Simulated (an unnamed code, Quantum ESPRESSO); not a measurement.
# honeycomb BP, 1 layer in a field-effect set-up, part 2 of 8

How rigid are the bands of honeycomb BP, 1 layer under field-effect doping?

Quantum ESPRESSO 7.5; plane-wave DFT, LDA, GBRV ultrasoft pseudopotentials; geometry by the unnamed code with PAW datasets.

So far: Starting point; Relaxation with the unnamed code.

### 3. Ground state: neutral sheet, no gate

The neutral sheet is the reference for densities and bands.

Level of this step: plane-wave DFT, LDA, GBRV ultrasoft pseudopotentials (Quantum ESPRESSO 7.5).

Contents of g0.in:

```
&control
  prefix = 'g0'
  outdir = './out'
  pseudo_dir = './pseudo'
  calculation = 'scf'
  tprnfor = .true.
  tefield = .true.
  dipfield = .true.
/
&system
  ibrav = 0
  nat = 2
  ntyp = 2
  ecutwfc = 40
  ecutrho = 200
  occupations = 'smearing'
  smearing = 'fd'
  degauss = 0.004
  edir = 3
  emaxpos = 0.251636
  eopreg = 0.01
  eamp = 0.0
  nbnd = 10
/
&electrons
  conv_thr = 1e-07
  mixing_beta = 0.4
  electron_maxstep = 120
  mixing_mode = 'local-TF'
/
ATOMIC_SPECIES
  P   30.9738  p_lda_v1.5.uspp.F.UPF
  B   10.8100  b_lda_v1.4.uspp.F.UPF
CELL_PARAMETERS angstrom
  3.21398462625137 0.00000000000000 0.00000000000000
  -1.60699231312569 2.78339233370633 -0.00000000000000
  0.00000000000000 0.00000000000000 22.00000000000000
ATOMIC_POSITIONS crystal
  P   0.666666666667 0.333333333333 0.499999988384
  B   0.333333333333 0.666666666667 0.500000011616
K_POINTS automatic
  12 12 1 0 0 0
```

Run with:

```
$ OMP_NUM_THREADS=1 mpirun -n 2 pw.x -nk 2 -in g0.in > g0.out
```

The log of the run:

```text
Program PWSCF v.7.5 starts
[citation notice left out]

     Parallel version (MPI & OpenMP), running on       2 processor cores
     Number of MPI processes:                 2
     Threads/MPI process:                     1

     MPI processes distributed on     1 nodes
[...]
Current dimensions of program PWSCF are:
     Max number of different atomic species (ntypx) = 10
     Max number of k-points (npk) =  40000
     Max angular momentum in pseudopotentials (lmaxx) =  4
     Presently no symmetry can be used with electric field

     K-points division:     npool     =       2
     Subspace diagonalization in iterative solution of the eigenvalue problem:
     a serial algorithm will be used

     G-vector sticks info
     --------------------
     sticks:   dense  smooth     PW     G-vecs:    dense   smooth      PW
     Sum         511     421    139                63613    45395    8899

     Using Slab Decomposition

     bravais-lattice index     =            0
     lattice parameter (alat)  =       6.0736  a.u.
     unit-cell volume          =    1328.1206 (a.u.)^3
     number of atoms/cell      =            2
     number of atomic types    =            2
     number of electrons       =         8.00
     number of Kohn-Sham states=           10
     kinetic-energy cutoff     =      40.0000  Ry
     charge density cutoff     =     200.0000  Ry
     scf convergence threshold =      1.0E-07
     mixing beta               =       0.4000
     number of iterations used =            8  local-TF  mixing
     Exchange-correlation=  SLA  PZ   NOGX NOGC
                           (   1   1   0   0   0   0   0)

     celldm(1)=   6.073551  celldm(2)=   0.000000  celldm(3)=   0.000000
     celldm(4)=   0.000000  celldm(5)=   0.000000  celldm(6)=   0.000000

     crystal axes: (cart. coord. in units of alat)
               a(1) = (   1.000000   0.000000   0.000000 )
               a(2) = (  -0.500000   0.866025  -0.000000 )
               a(3) = (   0.000000   0.000000   6.845086 )

     reciprocal axes: (cart. coord. in units 2 pi/alat)
               b(1) = (  1.000000  0.577350 -0.000000 )
               b(2) = (  0.000000  1.154701  0.000000 )
               b(3) = ( -0.000000  0.000000  0.146090 )

     PseudoPot. # 1 for P  read from file:
     ./pseudo/p_lda_v1.5.uspp.F.UPF
     Pseudo is Ultrasoft + core correction, Zval =  5.0
     Generated by new atomic code, or converted to UPF format
     Using radial grid of  903 points,  6 beta functions with:
                l(1) =   0
                l(2) =   0
                l(3) =   1
                l(4) =   1
                l(5) =   2
                l(6) =   2
     Q(r) pseudized with  8 coefficients,  rinner =    1.300   1.300   1.300
                                                       1.300   1.300

     PseudoPot. # 2 for B  read from file:
     ./pseudo/b_lda_v1.4.uspp.F.UPF
     Pseudo is Ultrasoft + core correction, Zval =  3.0
     Generated by new atomic code, or converted to UPF format
     Using radial grid of  781 points,  4 beta functions with:
                l(1) =   0
                l(2) =   0
                l(3) =   1
                l(4) =   1
     Q(r) pseudized with  8 coefficients,  rinner =    1.100   1.100   1.100

     atomic species   valence    mass     pseudopotential
     P                 5.00    30.97380     P ( 1.00)
     B                 3.00    10.81000     B ( 1.00)

     No symmetry found

   Cartesian axes

     site n.     atom                  positions (alat units)
         1        P      tau(   1) = (   0.5000000   0.2886751   3.4225427  )
         2        B      tau(   2) = (  -0.0000000   0.5773503   3.4225429  )

     number of k points=    74  Fermi-Dirac smearing, width (Ry)=  0.0040
                       cart. coord. in units 2pi/alat
        k(    1) = (   0.0000000   0.0000000   0.0000000), wk =   0.0138889
        k(    2) = (   0.0000000   0.0962250   0.0000000), wk =   0.0277778
        k(    3) = (   0.0000000   0.1924501   0.0000000), wk =   0.0277778
        k(    4) = (   0.0000000   0.2886751   0.0000000), wk =   0.0277778
        k(    5) = (   0.0000000   0.3849002   0.0000000), wk =   0.0277778
        k(    6) = (   0.0000000   0.4811252   0.0000000), wk =   0.0277778
        k(    7) = (   0.0000000  -0.5773503   0.0000000), wk =   0.0138889
        k(    8) = (   0.0833333   0.0481125   0.0000000), wk =   0.0277778
        k(    9) = (   0.0833333   0.1443376   0.0000000), wk =   0.0277778
        k(   10) = (   0.0833333   0.2405626   0.0000000), wk =   0.0277778
[...]
k(   74) = (  -0.5000000  -0.8660254   0.0000000), wk =   0.0138889

     Dense  grid:    63613 G-vectors     FFT dimensions: (  27,  27, 192)

     Smooth grid:    45395 G-vectors     FFT dimensions: (  25,  25, 180)

     Initial potential from superposition of free atoms

     starting charge       7.9996, renormalised to       8.0000

     negative rho (up, down):  8.553E-05 0.000E+00

     Adding external electric field

     Computed dipole along edir(3) :
        Dipole                0.0000 Ry au,          0.0000 Debye
        Dipole field          0.0000 Ry au,

        Potential amp.       -0.0000 Ry
        Total length         41.1582 bohr

     Starting wfcs are    8 randomized atomic wfcs +    2 random wfcs

     Self-consistent Calculation

     iteration #  1     ecut=    40.00 Ry     beta= 0.40
     Davidson diagonalization with overlap
     ethr =  1.00E-02,  avg # of iterations =  6.9

     negative rho (up, down):  2.332E-07 0.000E+00

     Adding external electric field

     Computed dipole along edir(3) :
        Dipole               -0.0359 Ry au,         -0.0911 Debye
        Dipole field         -0.0003 Ry au,

        Potential amp.        0.0279 Ry
        Total length         41.1582 bohr

     total energy              =     -21.95135118 Ry
     estimated scf accuracy    <       0.20001261 Ry

     iteration #  2     ecut=    40.00 Ry     beta= 0.40
[...]
Dipole               -0.0996 Ry au,         -0.2531 Debye
[...]
total energy              =     -21.93279260 Ry
[...]
iteration #  6     ecut=    40.00 Ry     beta= 0.40
[...]
negative rho (up, down):  4.085E-04 0.000E+00

[...]
Dipole               -0.2603 Ry au,         -0.6616 Debye
[...]
total energy              =     -21.93311594 Ry
     estimated scf accuracy    <       0.00198416 Ry

     iteration #  7     ecut=    40.00 Ry     beta= 0.40
[...]
negative rho (up, down):  2.943E-03 0.000E+00

[...]
Dipole               -0.1727 Ry au,         -0.4391 Debye
[...]
total energy              =     -21.93215718 Ry
     estimated scf accuracy    <       0.00218810 Ry

     iteration #  8     ecut=    40.00 Ry     beta= 0.40
[...]
negative rho (up, down):  2.241E-03 0.000E+00

[...]
Dipole               -0.0763 Ry au,         -0.1939 Debye
[...]
total energy              =     -21.93199100 Ry
     estimated scf accuracy    <       0.00187194 Ry

     iteration #  9     ecut=    40.00 Ry     beta= 0.40
[...]
negative rho (up, down):  1.892E-03 0.000E+00

[...]
Dipole               -0.0211 Ry au,         -0.0536 Debye
[...]
total energy              =     -21.93212464 Ry
     estimated scf accuracy    <       0.00026321 Ry

     iteration # 10     ecut=    40.00 Ry     beta= 0.40
[...]
c_bands:  1 eigenvalues not converged
     c_bands:  1 eigenvalues not converged
     c_bands:  1 eigenvalues not converged
     c_bands:  1 eigenvalues not converged
     c_bands:  1 eigenvalues not converged
     c_bands:  1 eigenvalues not converged
     c_bands:  1 eigenvalues not converged
[...]
negative rho (up, down):  1.990E-03 0.000E+00

[...]
Dipole               -0.0090 Ry au,         -0.0229 Debye
[...]
total energy              =     -21.93215066 Ry
     estimated scf accuracy    <       0.00009135 Ry

     iteration # 11     ecut=    40.00 Ry     beta= 0.40
[...]
negative rho (up, down):  1.265E-03 0.000E+00

[...]
Dipole               -0.0047 Ry au,         -0.0118 Debye
[...]
total energy              =     -21.93215784 Ry
     estimated scf accuracy    <       0.00002519 Ry

     iteration # 12     ecut=    40.00 Ry     beta= 0.40
[...]
c_bands:  1 eigenvalues not converged
     c_bands:  1 eigenvalues not converged
     c_bands:  1 eigenvalues not converged
     c_bands:  1 eigenvalues not converged
     c_bands:  1 eigenvalues not converged
     c_bands:  1 eigenvalues not converged
[...]
negative rho (up, down):  9.976E-04 0.000E+00

[...]
Dipole               -0.0037 Ry au,         -0.0094 Debye
[...]
total energy              =     -21.93215706 Ry
     estimated scf accuracy    <       0.00000809 Ry

     iteration # 13     ecut=    40.00 Ry     beta= 0.40
[...]
c_bands:  1 eigenvalues not converged
     c_bands:  1 eigenvalues not converged
     c_bands:  1 eigenvalues not converged
[...]
negative rho (up, down):  4.686E-04 0.000E+00

[...]
Dipole               -0.0011 Ry au,         -0.0028 Debye
[...]
total energy              =     -21.93215716 Ry
     estimated scf accuracy    <       0.00000263 Ry

     iteration # 14     ecut=    40.00 Ry     beta= 0.40
[...]
negative rho (up, down):  2.992E-04 0.000E+00

[...]
Dipole               -0.0003 Ry au,         -0.0007 Debye
[...]
total energy              =     -21.93215676 Ry
     estimated scf accuracy    <       0.00000054 Ry

     iteration # 15     ecut=    40.00 Ry     beta= 0.40
[...]
negative rho (up, down):  2.002E-04 0.000E+00

[...]
Dipole                0.0000 Ry au,          0.0001 Debye
[...]
total energy              =     -21.93215731 Ry
     estimated scf accuracy    <       0.00000016 Ry

     iteration # 16     ecut=    40.00 Ry     beta= 0.40
[...]
negative rho (up, down):  1.994E-04 0.000E+00

[...]
Dipole               -0.0003 Ry au,         -0.0006 Debye
[...]
End of self-consistent calculation

          k = 0.0000 0.0000 0.0000 (  5603 PWs)   bands (ev):

   -17.2718  -7.8238  -5.3243  -5.3243   0.1109   0.9415   0.9415   1.3636
     1.5183   1.9706

          k = 0.0000 0.0962 0.0000 (  5645 PWs)   bands (ev):

   -17.1670  -7.7090  -5.8514  -5.5280   0.2272   0.7483   1.3681   1.4950
     1.6584   2.4721

          k = 0.0000 0.1925 0.0000 (  5641 PWs)   bands (ev):

   -16.8555  -7.3674  -7.0972  -5.9986   0.2520   0.6838   1.8868   2.0638
     2.5018   2.8444

          k = 0.0000 0.2887 0.0000 (  5669 PWs)   bands (ev):

   -16.3482  -8.5922  -6.8091  -6.5136  -0.1737   1.2908   1.4069   2.5578
     2.7361   3.5313

          k = 0.0000 0.3849 0.0000 (  5676 PWs)   bands (ev):

   -15.6748 -10.0677  -6.9386  -6.0613  -0.5445  -0.1756   2.1625   3.4646
     3.6760   4.4419

          k = 0.0000 0.4811 0.0000 (  5682 PWs)   bands (ev):

   -14.9328 -11.3207  -7.2112  -5.2176  -1.5567  -0.7840   3.2388   4.6039
     4.8778   5.5751

[...]
the Fermi energy is    -3.2271 ev

!    total energy              =     -21.93215732 Ry
     estimated scf accuracy    <       0.00000002 Ry
     smearing contrib. (-TS)   =      -0.00000083 Ry
     internal energy E=F+TS    =     -21.93215650 Ry

     The total energy is F=E-TS. E is the sum of the following terms:
     one-electron contribution =    -140.07942638 Ry
     hartree contribution      =      70.95368345 Ry
     xc contribution           =      -8.82139265 Ry
     ewald contribution        =      56.01497908 Ry
     electric field correction =       0.00000000 Ry

     convergence has been achieved in  16 iterations

     negative rho (up, down):  1.994E-04 0.000E+00

     Forces acting on atoms (cartesian axes, Ry/au):

     atom    1 type  1   force =    -0.00000011   -0.00000011    0.00000090
     atom    2 type  2   force =     0.00000011    0.00000011   -0.00000090

     Total force =     0.000001     Total SCF correction =     0.000242
     SCF correction compared to forces is large: reduce conv_thr to get better values

[...]
=------------------------------------------------------------------------------=
   JOB DONE.
=------------------------------------------------------------------------------=
[key lines of the parts left out:]
Dipole field         -0.0000 Ry au,
```

Read from the output:

| Quantity | Value |
| --- | --- |
| free energy | -298.4022 eV |
| Fermi energy | -3.227 eV |
| dipole along the normal | -1.25e-4 e·Å |
| valence top, on the run's zero | -3.650 eV |
| conduction bottom, on the run's zero | -2.804 eV |
| gap by band count | 0.8453 eV |

The run needed 16 iterations to bring the estimated error under 1e-07 Ry.

### 4. Valence density

The density shows how far the electrons spill into the vacuum.

Contents of g0.rho.in:

```
&inputpp
  prefix = 'g0'
  outdir = './out'
  filplot = 'g0.rho.dat'
  plot_num = 0
/
```

Run with:

```
$ OMP_NUM_THREADS=1 mpirun -n 2 pp.x -in g0.rho.in > g0.rho.out
```

The log of the run:

```text
[banner, memory and clock lines left out]
Program POST-PROC v.7.5 starts

          URL

     ./out/g0.save/

     IMPORTANT: XC functional enforced from input :
     Exchange-correlation= PZ
                           (   1   1   0   0   0   0   0)
     Any further DFT definition will be discarded
     Please, verify this is what you really want

     negative rho (up, down):  1.994E-04 0.000E+00

     Adding external electric field

     Computed dipole along edir(3) :
        Dipole               -0.0003 Ry au,         -0.0006 Debye
        Dipole field         -0.0000 Ry au,

        Potential amp.        0.0002 Ry
        Total length         41.1582 bohr

     Calling punch_plot, plot_num =   0
     Writing data to file  g0.rho.dat
     Message from routine chdens:
     namelist plot not found or invalid, exiting
```

This step gave:

- electrons by integration: 8.000 e

Mean over planes. Table of valence density, planar mean by z:

z (Å), valence density, planar mean (e/Å³) and a bar:
```
        7      0.000 
        8      0.000 
        9      0.010 #
       10      0.159 ########
       11      0.562 ##############################
       12      0.159 ########
       13      0.010 #
       14      0.000 
       15      0.000
```

Valence density in the ca plane at fractional y = 0.333, with atoms of P within 0.2 Å of it. It is the smooth field of the valence electrons, not physical close to the nuclei.

Values in units of 1e-1 e/Å³, 5 rows by 16 columns, each cell a mean:
```
0.0 0.0 0.0 0.0 0.0 0.0 0.4 4.3 5.9 1.4 0.1 0.0 0.0 0.0 0.0 0.0
0.0 0.0 0.0 0.0 0.0 0.0 0.6 4.4 7.3 2.0 0.1 0.0 0.0 0.0 0.0 0.0
0.0 0.0 0.0 0.0 0.0 0.0 0.4 4.3 5.9 1.4 0.1 0.0 0.0 0.0 0.0 0.0
0.0 0.0 0.0 0.0 0.0 0.0 0.2 2.3 3.7 0.7 0.1 0.0 0.0 0.0 0.0 0.0
0.0 0.0 0.0 0.0 0.0 0.0 0.2 2.3 3.7 0.7 0.1 0.0 0.0 0.0 0.0 0.0
```
Columns run along c (16.0 Å, from fractional 0.14 to 0.86 of the cell), rows up along a (3.2 Å). Atoms in or near the plane, at fractional coordinates: P at (0.50, 0.67).

### 5. Electrostatic potential

The neutral sheet's potential is written as the reference.

Contents of g0.pot.in:

```
&inputpp
  prefix = 'g0'
  outdir = './out'
  filplot = 'g0.pot.dat'
  plot_num = 11
/
```

Run with:

```
$ OMP_NUM_THREADS=1 mpirun -n 2 pp.x -in g0.pot.in > g0.pot.out
```

(Continued in part 3 of 8.)

[Logs are printed without paths, hosts, clocks, repeated set-up lines and the standing remarks that a program may print on its own settings, such as how far it seeks lower states.]

[Hosts, paths, dates, database ids (printed as entryN), source tags and the programs' standing remarks are cut or masked in the printed files.]

[Maps of the electrostatic potential energy from the unnamed code leave out the sawtooth potential of an applied field or a dipole correction, so their vacuum need not be flat; planar profiles and work functions include it.]
